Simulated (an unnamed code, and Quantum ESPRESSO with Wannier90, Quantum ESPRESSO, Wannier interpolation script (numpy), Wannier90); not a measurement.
**free-standing square Ti monolayer, spacing 3.069 A in the unnamed code and in Quantum ESPRESSO with Wannier90**

Aim: run one cell of free-standing square Ti monolayer, spacing 3.069 A through two programs and see how far the Hall conductivities agree.

Calculated with the unnamed code, and Quantum ESPRESSO with Wannier90; PBEsol, plane waves, spinors with spin–orbit coupling; Wannier interpolation.

## 1. The structure

The cell holds 1 atom: 1 Ti. Cell: a = 3.069 Å, b = 3.069 Å, c = 14.000 Å, α = 90.0°, β = 90.0°, γ = 90.0°. model lattice. Vacuum lies along c.

 

## 2. Self-consistent run, the unnamed code

Anomalous and spin Hall currents need spin–orbit coupling here, so the states are spinors from the start. The run fixes the density and the energy scale for the windows of the Wannier step. With the coupling on, the direction of the moments lowers the symmetry and decides which components may be finite. A path through the zone is solved too, as a test for the model.

Starting order: parallel moments, majority spin along (0.00, 0.00, 1.00).

Input file input.yaml:

```yaml
crystal:
  lattice:
    - [3.069, 0.0, 0.0]
    - [0.0, 3.069, 0.0]
    - [0.0, 0.0, 14.0]
  atoms:
    - { symbol: Ti, position: [0.0, 0.0, 0.5], spin: 1.0, spin_axis: [0.0, 0.0, 1.0] }
kpoints:
  mp_grid: { grid: [7, 7, 1] }
  band_path:
    path: [[0.0, 0.0, 0.0], [0.0, 0.5, 0.0], [0.5, 0.5, 0.0], [0.0, 0.0, 0.0]]
    npoints: 15
scf:
  occupations: { method: fermi_dirac, width: 0.05 }
  n_extra_bands: 16
  max_iter: 120
hamiltonian:
  xc: pbesol
  pseudopotentials: { kind: nc_fr }
magnetization:
  noncollinear: true
  spin_orbit: true
basis:
  ecutwfc: 910.0
output:
  write_bands: true
  eigenvalues: true
checkpoint:
  write: ck
```

Started as:

```sh
$ dft run input.yaml --threads 2 --pin off --max-ram 6144MiB --backend cpu --events-out ev --progress --plain --runs-dir out
```

Numbers of over 12 decimals in the logs are rounded to 6 here.

The program printed:

```text
Warning: basis.ecutwfc = 910 eV is below the records' recommended 1142.878222 eV, and the density's cutoff is lower with it unless basis.ecutrho_ratio is high enough to keep the records' density cutoff: compare with a run at a higher cutoff
scf.n_extra_bands = 16 over 12 filled bands (N_el = 12.0): the run solves 28 bands
Engine: dft, aarch64-unknown-linux-gnu
Pseudopotentials: kind: nc_fr
[...]
k-point 0: bands = [... 8 lower, -5.4105, -4.3054, -2.7945, -2.0056, -1.4398, -1.0211, -0.6860, -0.6534, ... 12 higher]
  k-point 1: bands = [... 8 lower, -5.0352, -3.9270, -2.6274, -1.8717, -1.7334, -0.8692, -0.6392, -0.4887, ... 12 higher]
  k-point 2: bands = [... 8 lower, -4.0587, -2.8998, -2.1968, -2.1893, -1.5179, -0.6292, -0.5864, -0.5539, ... 12 higher]
  k-point 9: bands = [... 8 lower, -2.7943, -1.9640, -1.9290, -1.8798, -0.8795, -0.2261, -0.1296, 0.1111, ... 12 higher]
[key lines of the parts left out:]
SCF converged after 14 iterations
Magnetization: |M| = 2.3195 μB,  M = (+0.0000, +0.0000, +2.3195) μB
Free energy (F): -1610.539756 eV
Fermi energy:    -1.486883 eV
```

It took 33 s on 2 threads of Arm Neoverse V2, shared host; peak memory 0.84 GiB.

Read from the output:

```
Fermi energy  : -1.487 eV
magnetization : 2.319 μB
```

The run ends ferromagnetic, in the typed pattern.

The cutoff lies under the one recommended for these potentials, to save time; total energies need not be converged at it.

## 3. Wannier functions

The dense sums are done on a tight-binding model made from this coarse mesh. The frozen window covers the Fermi energy, where the model has to be best; the outer window reaches high to give the trial orbitals states to project on.

Trial orbitals: Ti 4s, Ti 4p and Ti 3d (18 spinor functions). The windows are counted from the Fermi energy of the run before: outer to 38.0 eV above it, frozen to 3.0 eV.

input.yaml, the sections that differ from step 2:

```yaml
kpoints:
  mp_grid: { grid: [7, 7, 1] }
checkpoint:
  read: ck
  post_process_only: true
output:
  wannier:
    kmesh: [5, 5, 1]
    projections:
      - { species: Ti, l: s, shell: 4 }
      - { species: Ti, l: p, shell: 4 }
      - { species: Ti, l: d, shell: 3 }
    seedname: w
    disentanglement:
      window: [-5.56, 36.51]
      frozen_window: [-5.56, 1.51]
      conv_tol: 1.0e-07
      mix: 1.0
    minimise: true
    conv_tol: 1.0e-05
    max_iter: 1500
    write_tb: true
    ahc: { kmesh: [15, 15, 1], sigma_tolerance_s_per_cm: 50.0 }
# crystal, scf, hamiltonian, magnetization, basis: as in step 2
```

The program printed:

```text
[...]
Ti: the file doesn't list 4p, so it is added from the neutral free atom
[...]
Crystal: 1 atoms, lattice volume = 131.863 Å³
Basis set: ecut = 910 eV, 8245 PW (Γ)
Bands: 28, of which v1, the nominal top of the filled ones, is band 12 counted from 1 (11 counted from 0)
Symmetry: 8 space group operations + 8 with time reversal
[...]
k-points: 10 of 49 (time reversal used)
[...]
Wannier search: line search 1 of at most 1500: gauge-dependent spread (as the search counts it) 12.6543676 Å², largest recent change 2.5e0 Å² and fall left 4.9e-2 Å² against conv_tol 1.0e-5 Å², 0 stops escaped
WARN: <dir> by an estimate from the overlaps, the levels of the selected subspace lie 0.025 eV from the frozen bands on average, midway between mesh points. Up to 0.02 eV counts as a good interpolation. More projections, another frozen window or a finer output.wannier.kmesh can bring them closer
[key lines of the parts left out:]
Magnetization: |M| = 2.3195 μB,  M = (-0.0000, +0.0000, +2.3195) μB
Free energy (F): -1610.539756 eV
Fermi energy:    -1.486883 eV
```

The job ended after 5.2 min (2 threads; peak memory 2.4 GiB; 10 min of CPU time).

This step gave:

```
gauge-invariant spread                         : 19.11 Å²
total spread                                   : 24.43 Å²
line searches of the spread                    : 57
subspace iterations                            : 52
mean miss of frozen states between mesh points : 0.02513 eV
```

The run warns that some states missed the solver's threshold; the test on the path below shows whether that reached the model.

## 4. Berry-phase sums

The Berry curvature peaks sharply where spin–orbit coupling splits states near the Fermi energy, so the sum is repeated on finer meshes, and a temperature smooths the occupation step.

A script picks the subspace from the projections, lowers the spread by a short descent, and takes spin and orbital operators from the orthonormalised projections. Pairs of states closer than 0.02 eV are damped in the spin and orbital sums (the key broadening serves the optics alone). Meshes are rounded to multiples of the Wannier mesh, and the results are averaged over the point group, which imposes its zeros and equalities. The tops of the windows are set anew from the energies on the Wannier mesh. The cell holds 14.0 Å along the normal, vacuum included. Logs give S/cm of that cell; tables and results give the sheet's conductance, and components with a current or field along the normal have no meaning. The axis is that of the majority spin, which the programs print as a positive magnetization.

Input file berry.in:

```
seed = w
model = projections
fermi_energy = -1.48688
temperature = 300
threads = 2
electrons = 4
moments = -0.000 0.000 1.425
meshes = 55 55 1  115 115 1  170 170 1
reduce_mesh = true
outer_window = -5.56 36.46
frozen_window = -5.56 1.51
subspace_iterations = 15
spread_steps = 150
start = atomic
broadening = 0.2
plane = -0.5 -0.5 -0.0  1 0 0  0 1 0
plane_points = 61
node_window = 0.2
node_mesh = 14
tight_binding_limit = true
bands_file = bands.tsv
path = 0 0 0  0 0.5 0  0.5 0.5 0  0 0 0
check_window = 1.5
```

Started as:

```sh
$ python berry.py berry.in
```

The program printed:

```text
Wannier interpolation of Berry-phase quantities

 bands 171, functions 18, k-points 25 (5 5 1), neighbours 6
 states in the outer window: 130 to 162; frozen: 10 to 14
 subspace: Omega_I = 18.8868 A^2 after 15 iterations; least singular value of the projections 1.17e-01; spread descent 150 steps; share on the trial orbitals 0.9626
 total spread 24.2273 A^2
   n      centre (A)                     spread (A^2)
   1    0.0038   -0.0323    5.9689     1.9285
   2   -0.2131   -0.0139    6.0132     1.7981
   3   -0.0250    0.0468    8.0880     1.9873
   4   -0.1012   -0.0180    8.1038     1.8758
   5   -0.4927   -0.5107    6.9412     1.3024
   6    0.4912    0.4545    6.6625     1.3352
[...]
sums are averaged over 16 operations of the point group (8 with time reversal)
 Fermi level of the model for 4 electrons at 300 K: -1.5104 eV (-24 meV from the typed one)

 bands on the path within 1.5 eV of the Fermi level: miss against the run's own, r.m.s. 21.4 meV, largest 175 meV (727 levels)
 model ready after 4 s

 anomalous Hall conductivity at the Fermi level (S/cm)
   mesh            T = 0: yz          zx          xy    |  T: yz          zx          xy       seconds   points summed
   55   55    1          0.0         0.0        10.5  |         0.0         0.0        10.0       0.7      3025
  115  115    1          0.0         0.0        12.8  |         0.0         0.0         8.0       0.5      1950
  170  170    1          0.0         0.0        12.7  |         0.0         0.0        14.4       1.0      4275
 mesh 55 55 1: spin Hall z:xy x:yz y:zx      -8.5      -0.5      -0.9; orbital     797.4     -21.4     345.9; Nernst   0.000   0.000  -0.006
 mesh 115 115 1: spin Hall z:xy x:yz y:zx      -9.0      -0.4      -0.9; orbital     797.3     -21.3     346.1; Nernst   0.000   0.000   0.082
 mesh 170 170 1: spin Hall z:xy x:yz y:zx      -9.0      -0.5      -0.9; orbital     797.5     -21.3     346.1; Nernst   0.000   0.000   0.026
 without the off-diagonal position elements, mesh 115 115 1, at T:         0.0         0.0         9.0
 largest part removed by the averaging on the shifted mesh 55 55 1 (noise of model and mesh): ahc 0, shc 18, ohc 16

 at the Fermi level, T = 300 K: states below 4.000, density of states 2.466 /eV a cell
 anomalous Nernst conductivity yz zx xy (A/(m K)):     0.000     0.000     0.026
 plasma energies xx yy zz (eV):    2.760    2.760    0.000
 spin moment of the model (muB):    0.000    0.000    2.301
 orbital moment about the atoms (muB):   0.0000   0.0000  -0.0346
 spin Hall conductivity ((hbar/e) S/cm); rows current, columns field
   x         0.0        0.0        0.0
             0.0        0.0       -0.5
             0.0        0.9        0.0
   y         0.0        0.0        0.5
             0.0        0.0        0.0
            -0.9        0.0        0.0
   z         0.0       -9.0        0.0
             9.0        0.0        0.0
             0.0        0.0        0.0
 orbital (atom-centred) Hall conductivity ((hbar/e) S/cm); rows current, columns field
   x         0.0        0.0        0.0
             0.0        0.0      -21.3
             0.0     -346.1        0.0
   y         0.0        0.0       21.3
             0.0        0.0        0.0
           346.1        0.0        0.0
   z         0.0      797.5        0.0
          -797.5        0.0        0.0
             0.0        0.0        0.0
[...]
curvature map on 61 x 61 points: largest |Omega| x y z (A^2)        0.2        0.1        0.6

 touching points of neighbouring bands within 0.2 eV: 4 found (0 s; the search isn't exhaustive)
    k (fractional)              lower band  E-EF (eV)  Chern number
  -0.4628   0.0580   0.0000        3       0.087 line or unresolved
  -0.2022   0.3708   0.0000        3      -0.193 line or unresolved
  -0.2709   0.2390   0.0000        5       0.160 line or unresolved
   0.2662  -0.2421   0.0000        5       0.157 line or unresolved

 done after 8 s
```

It took 7.9 s on 2 threads; peak memory 0.38 GiB.

Counting electrons on the dense mesh moves the Fermi energy by -24 meV from the typed one; the mesh and smearing of the self-consistent run and the miss of the model all enter. All sums of the script use the moved value.

The model follows the run's bands within 1.5 eV of the Fermi energy to 21 meV r.m.s. and 175 meV at worst, inside the 50 and 400 meV that were set as limits.

On the meshes from coarse to fine the Hall conductance at 300 K reads 0.036, 0.029 and 0.052 e²/h. The value is small, and the last step changes it by about 0.02.

On the meshes from coarse to fine the spin Hall component z:xy at 300 K reads -0.031, -0.033 and -0.033 (hbar/e) e²/h. The value is small.

T = 300 K, mesh [170, 170, 1]. The anomalous Hall conductivity, xy by shift of the Fermi energy, zero at the neutral filling:

```
shift of the Fermi energy (eV)  anomalous Hall conductivity, xy (e²/h)
                         -1.50                                   0.001
                         -1.35                                   0.004
                         -1.20                                   0.008
                         -1.05                                   0.016
                         -0.95                                   0.018
                         -0.80                                   0.019
                         -0.65                                   0.256
                         -0.50                                   0.366
                         -0.35                                   0.215
                         -0.20                                   0.092
                         -0.05                                   0.055
                          0.00                                   0.052
                          0.05                                   0.042
                          0.20                                   0.068
                          0.35                                  -0.124
                          0.50                                  -0.253
                          0.65                                  -0.052
                          0.80                                    0.02
                          0.95                                  -0.035
                          1.05                                  -0.068
                          1.20                                  -0.205
                          1.35                                  -0.472
                          1.50                                  -0.174
```

T = 300 K, mesh [170, 170, 1]. Spin Hall conductivity, z:xy against shift of the Fermi energy, zero at the neutral filling:

shift of the Fermi energy (eV), spin Hall conductivity, z:xy ((hbar/e) e²/h) and a bar from the least value:
```
    -1.50     -0.001 #########################
    -1.40     -0.002 #########################
    -1.30     -0.003 ########################
    -1.20     -0.004 ########################
    -1.10     -0.007 ########################
    -1.00     -0.010 ########################
    -0.90     -0.016 #######################
    -0.80     -0.026 ######################
    -0.65     -0.109 ##############
    -0.55     -0.250 
    -0.45     -0.188 ######
    -0.35     -0.156 #########
    -0.25     -0.085 ################
    -0.15     -0.045 ####################
    -0.05     -0.033 #####################
     0.00     -0.033 #####################
     0.05     -0.035 #####################
     0.15     -0.046 ####################
     0.25     -0.058 ###################
     0.35     -0.042 #####################
     0.45     -0.065 ##################
     0.55     -0.160 #########
     0.65     -0.050 ####################
     0.80      0.053 ##############################
     0.90      0.047 #############################
     1.00     -0.040 #####################
     1.10     -0.006 ########################
     1.20     -0.027 ######################
     1.30     -0.142 ###########
     1.40     -0.074 #################
     1.50     -0.030 ######################
```

## 5. The state with spin–orbit coupling, Quantum ESPRESSO

The second program starts from the same cell and the same pattern of moments (typed as fractions of the valence charge, somewhat larger).

Starting order: parallel moments, majority spin along (0.00, 0.00, 1.00).

Input file scf.in:

```
&control
  calculation = 'scf', prefix = 'w', outdir = './tmp', pseudo_dir = './pseudo'
/
&system
  ibrav = 0, nat = 1, ntyp = 1
  ecutwfc = 71
  occupations = 'smearing', smearing = 'fd', degauss = 0.003675
  nbnd = 29
  noncolin = .true., lspinorb = .true.
  starting_magnetization(1) = 0.125, angle1(1) = 0.0000, angle2(1) = 0.0000
/
&electrons
  conv_thr = 1e-09, mixing_beta = 0.4, mixing_mode = 'plain', electron_maxstep = 100
/
CELL_PARAMETERS angstrom
 3.06900000 0.00000000 0.00000000
 0.00000000 3.06900000 0.00000000
 0.00000000 0.00000000 14.00000000
ATOMIC_SPECIES
 Ti 1.0 Ti.upf
ATOMIC_POSITIONS crystal
 Ti 0.00000000 0.00000000 0.50000000
K_POINTS automatic
 7 7 1 0 0 0
```

Started as:

```sh
$ OMP_NUM_THREADS=1 mpirun -n 2 pw.x -nk 2 -in scf.in > scf.out
```

The program printed:

```text
[excerpt: banner, timings and solver notes left out]
Program PWSCF v.7.5 starts
     bravais-lattice index     =            0
     lattice parameter (alat)  =       5.7996  a.u.
     unit-cell volume          =     889.8533 (a.u.)^3
     number of atoms/cell      =            1
     number of atomic types    =            1
     number of electrons       =        12.00
     number of Kohn-Sham states=           29
[...]
Called by *egterg:
     Called by h_psi:
     General routines
     Parallel routines
=------------------------------------------------------------------------------=
   JOB DONE.
=------------------------------------------------------------------------------=
=------------------------------------------------------------------------------=
   JOB DONE.
=------------------------------------------------------------------------------=
[key lines of the parts left out:]
total magnetization       =    -0.00    -0.00     2.32 Bohr mag/cell
!    total energy              =    -118.37346289 Ry
the Fermi energy is    -1.4860 ev
convergence has been achieved in  15 iterations
```

Read from the output:

| Property | Result |
| --- | --- |
| Fermi energy | -1.486 eV |
| magnetization | 0, 0, 2.32 μB |
| absolute magnetization | 2.32 μB |

The run ends ferromagnetic, in the typed pattern.

## 6. Non-self-consistent run

This interface needs every point of a uniform mesh, without symmetry, and many empty states for the outer window.

Input file nscf.in:

```
&control
  calculation = 'nscf', prefix = 'w', outdir = './tmp', pseudo_dir = './pseudo', verbosity = 'low'
/
&system
  ibrav = 0, nat = 1, ntyp = 1
  ecutwfc = 71
  occupations = 'smearing', smearing = 'fd', degauss = 0.003675
  nbnd = 89
  noncolin = .true., lspinorb = .true.
  starting_magnetization(1) = 0.125, angle1(1) = 0.0000, angle2(1) = 0.0000
  nosym = .true., noinv = .true.
/
&electrons
  conv_thr = 1e-09, mixing_beta = 0.4, mixing_mode = 'plain', electron_maxstep = 100, diago_full_acc = .true.
/
CELL_PARAMETERS angstrom
 3.06900000 0.00000000 0.00000000
 0.00000000 3.06900000 0.00000000
 0.00000000 0.00000000 14.00000000
ATOMIC_SPECIES
 Ti 1.0 Ti.upf
ATOMIC_POSITIONS crystal
 Ti 0.00000000 0.00000000 0.50000000
K_POINTS crystal
25
 0.0000000000 0.0000000000 0.0000000000 0.04000000
 0.0000000000 0.2000000000 0.0000000000 0.04000000
 0.0000000000 0.4000000000 0.0000000000 0.04000000
 ... (the rest of the uniform mesh)
```

Started as:

```sh
$ OMP_NUM_THREADS=1 mpirun -n 2 pw.x -nk 2 -in nscf.in > nscf.out
```

The program printed:

```text
[excerpt: banner, timings and solver notes left out]
[banner, memory and clock lines left out]
     bravais-lattice index     =            0
     lattice parameter (alat)  =       5.7996  a.u.
     unit-cell volume          =     889.8533 (a.u.)^3
     number of atoms/cell      =            1
     number of atomic types    =            1
     number of electrons       =        12.00
     number of Kohn-Sham states=           89
     kinetic-energy cutoff     =      71.0000  Ry
     charge density cutoff     =     284.0000  Ry
[...]
16.3381  17.2236  17.3151  17.3243  17.4880  17.7706  17.8957  17.9390
    18.0210  18.4664  18.6797  18.7639  19.6821  19.7003  19.7231  19.9070
    20.3493  20.5179  21.1435  21.2586  22.0657  22.1134  22.1856  22.2031
    22.4281  22.6178  22.6876  22.8793  22.8969  23.1030  23.1566  23.5068
    23.5145
     the Fermi energy is    -1.5581 ev
     (compare with:    -1.4860 eV, computed in scf)
     XML data file, pseudopotentials, collected wavefunctions
```

[end of part 1 of 2]

[Logs and program files are shortened in this print: banners, set-up blocks, solver, clock and traceback lines can be left out without a mark of their own.]

[Logs are printed without paths, hosts, clocks, repeated set-up lines and the standing remarks that a program may print on its own settings, such as how far it seeks lower states.]

[Hosts, paths, dates, database ids (printed as entryN), source tags and the programs' standing remarks are cut or masked in the printed files.]

[Where a cell is said to come from a database of computed structures, the database is the Materials Project.]

[Lattice constants of own cells that a recipe calls measured were typed without a cited source.]
